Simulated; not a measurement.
# TiS2 monolayer (1T): modes against uniaxial strain along the armchair direction, normal to a, with the width clamped, part 2 of 2

Aim: how do the optical modes of TiS2 monolayer (1T) shift and split under this strain?

DFT LDA, scalar-relativistic, plane waves, PAW; PAW set soft_1.

So far, highest optical mode at the zone centre (no LO-TO term) (cm⁻¹): step 4 (zone-centre response at rest) 389; step 6 (strain 5 %) 368.

**8. Modes of this member: uniaxial strain of -3 % along the armchair direction, normal to a, with the width clamped**

The zone-centre modes follow for uniaxial strain of -3 % along the armchair direction, normal to a, with the width clamped.

The input, input.yaml:

```yaml
crystal:
  lattice:
    - [3.3200996716, 0.0, 0.0]
    - [-1.6600498358, 2.7890319389, 0.0]
    - [0.0, 0.0, 29.504]
  atoms:
    - { symbol: Ti, position: [0.0, 0.0, 0.3389370933] }
    - { symbol: S, position: [0.3358140901, 0.6716281802, 0.387693561] }
    - { symbol: S, position: [0.6641859099, 0.3283718198, 0.2901806256] }
  periodic: [true, true, false]
kpoints:
  mp_grid: { grid: [15, 15, 1] }
hamiltonian:
  xc: lda
  pseudopotentials: { kind: paw, paw: { folder: soft_1 }, xc_functional: pbe }
scf:
  occupations: { method: methfessel_paxton, width: 0.2 }
output:
  eigenvalues: true
phonons:
  method: dfpt
```

Command:

```sh
$ dft run input.yaml --threads 4 --pin off --max-ram 16384MiB --backend cpu --events-out ev --progress --plain --runs-dir out
```

Wall time 85 s (4 threads of Arm Neoverse V1, shared host); peak memory 1.2 GiB.

Numbers from this step:

```yaml
sum_rule_residual_before_enforcement: 2.36e-5 eV/Å²
highest_optical_mode_at_the_zone_centre_no_lo_to_term: 400.6 cm⁻¹
lowest_optical_zone_centre_mode: 162.5 cm⁻¹
```

Patterns of degenerate modes are one choice out of their space. Modes at Γ, with each element's share of the kinetic energy:

```csv
mode,frequency (cm⁻¹),symmetry,Ti %,S %
1,0.0,acoustic,43,57
2,0.0,acoustic,43,57
3,0.0,acoustic,43,57
4,162.5,Bu,57,43
5,180.4,Au,57,43
6,244.0,Bg,0,100
7,245.8,Ag,0,100
8,337.6,Ag,0,100
9,400.6,Bu,57,43
```

The lowest optical mode is real, 162 cm⁻¹, and the highest lies at 400.6 cm⁻¹.

For the highest optical mode at the zone centre (no LO-TO term), step 4 gave 389 cm⁻¹; this run, with strain -3 %, gives 401 cm⁻¹ (+3 %).

**9. All members side by side**

The members are set side by side, also those not shown above.

Energies are extrapolated to zero smearing, and E0 is that at rest; the cell is clamped and the atoms are relaxed; all runs use 15×15×1 k points and Methfessel-Paxton smearing of 0.2 eV. State of the crystal along the series:

```
strain (%)  E - E0 (meV/atom)
        -3              7.486
        -2              3.371
        -1             0.8784
         0                  0
         1             0.7592
         2              3.157
         3              7.091
         4              12.44
         5              19.15
```

Optical modes are counted from below at rest and tracked from member to member by their patterns, and modes that stay within 0.3 cm⁻¹ of each other stand once; labels, where given, are those at rest, then, where named, those of the strained cell; the cell is clamped and the atoms are relaxed; all runs use 15×15×1 k points and Methfessel-Paxton smearing of 0.2 eV. Optical modes along the series:

```
strain (%)  optical mode 1 Eu to Au single part (cm⁻¹)  optical mode 2 Eu to Bu single part (cm⁻¹)  optical mode 3 Eg to Ag single part (cm⁻¹)  optical mode 4 Eg to Bg single part (cm⁻¹)  optical mode 5 A1g to Ag (cm⁻¹)  optical mode 6 A2u to Bu (cm⁻¹)
        -3                                       180.4                                       162.5                                       245.8                                         244                            337.6                            400.6
        -2                                         180                                       166.1                                       246.3                                       244.8                            335.4                              397
        -1                                       179.5                                       172.3                                       246.5                                       245.6                            333.9                            393.2
         0                                         179                                         179                                       246.4                                       246.4                            333.2                            389.2
         1                                       177.9                                       182.7                                       245.8                                       246.9                            332.6                              385
         2                                       173.6                                         179                                         245                                       247.3                              331                            380.7
         3                                       165.8                                       168.7                                       243.9                                       247.6                            328.7                            376.5
         4                                       156.6                                       156.8                                       242.8                                         248                            326.6                            372.2
         5                                       146.8                                       147.5                                       241.5                                       248.3                            324.6                              368
```

Value and slope at zero strain of a cubic (a lower polynomial where under five rows exist) through the rows within 2 % of rest. Slopes at rest:

| mode | frequency (cm⁻¹) | shift per percent of strain (cm⁻¹) |
| --- | --- | --- |
| optical mode 1 Eu to Au single part | 179.2 | -0.56 |
| optical mode 2 Eu to Bu single part | 179.1 | 5.84 |
| optical mode 3 Eg to Ag single part | 246.4 | -0.35 |
| optical mode 4 Eg to Bg single part | 246.4 | 0.67 |
| optical mode 5 A1g to Ag | 333.2 | -0.55 |
| optical mode 6 A2u to Bu | 389.2 | -4.12 |

**10. What came out**

| Item | Value |
| --- | --- |
| members | 9 |
| highest optical mode at the zone centre (no LO-TO term), at rest | 389.2 cm⁻¹ |
| optical mode 3 Eg to Ag single part, shift per percent | -0.35 cm⁻¹ |
| optical mode 4 Eg to Bg single part, shift per percent | 0.67 cm⁻¹ |
| optical mode 5 A1g to Ag, shift per percent | -0.55 cm⁻¹ |
| optical mode 6 A2u to Bu, shift per percent | -4.12 cm⁻¹ |

**Reading.** The strain lowers the symmetry: the level at 246.4 cm⁻¹ splits, into 241.5 and 248.3 cm⁻¹ at +5 %. Within 2 % of rest several modes bend away from a straight line, so single slopes hold only near rest. The width is clamped, so the contraction across the strain that a free sheet shows is left out. These are harmonic frequencies at zero temperature: anharmonic shifts, linewidths and thermal expansion are left out. With no gap, or one that is small against the smearing, the frequencies hang on the k mesh and the smearing, most of all near Kohn anomalies. A semilocal functional can close a gap that the real compound would have, so the metallic treatment may be an artefact of the level. The starting cell was built on a prototype and not taken from a measurement. The PAW files were made for PBE; the program adapts parts of them to the functional of the run, but their partial waves stay those of PBE, an approximation that was not tested in this session. Only the zone centre was solved, so an instability at another wavevector cannot show here.

[Logs are printed without paths, hosts, clocks, repeated set-up lines and the standing remarks that a program may print on its own settings, such as how far it seeks lower states.]

[Hosts, paths, dates, database ids (printed as entryN), source tags and the programs' standing remarks are cut or masked in the printed files.]
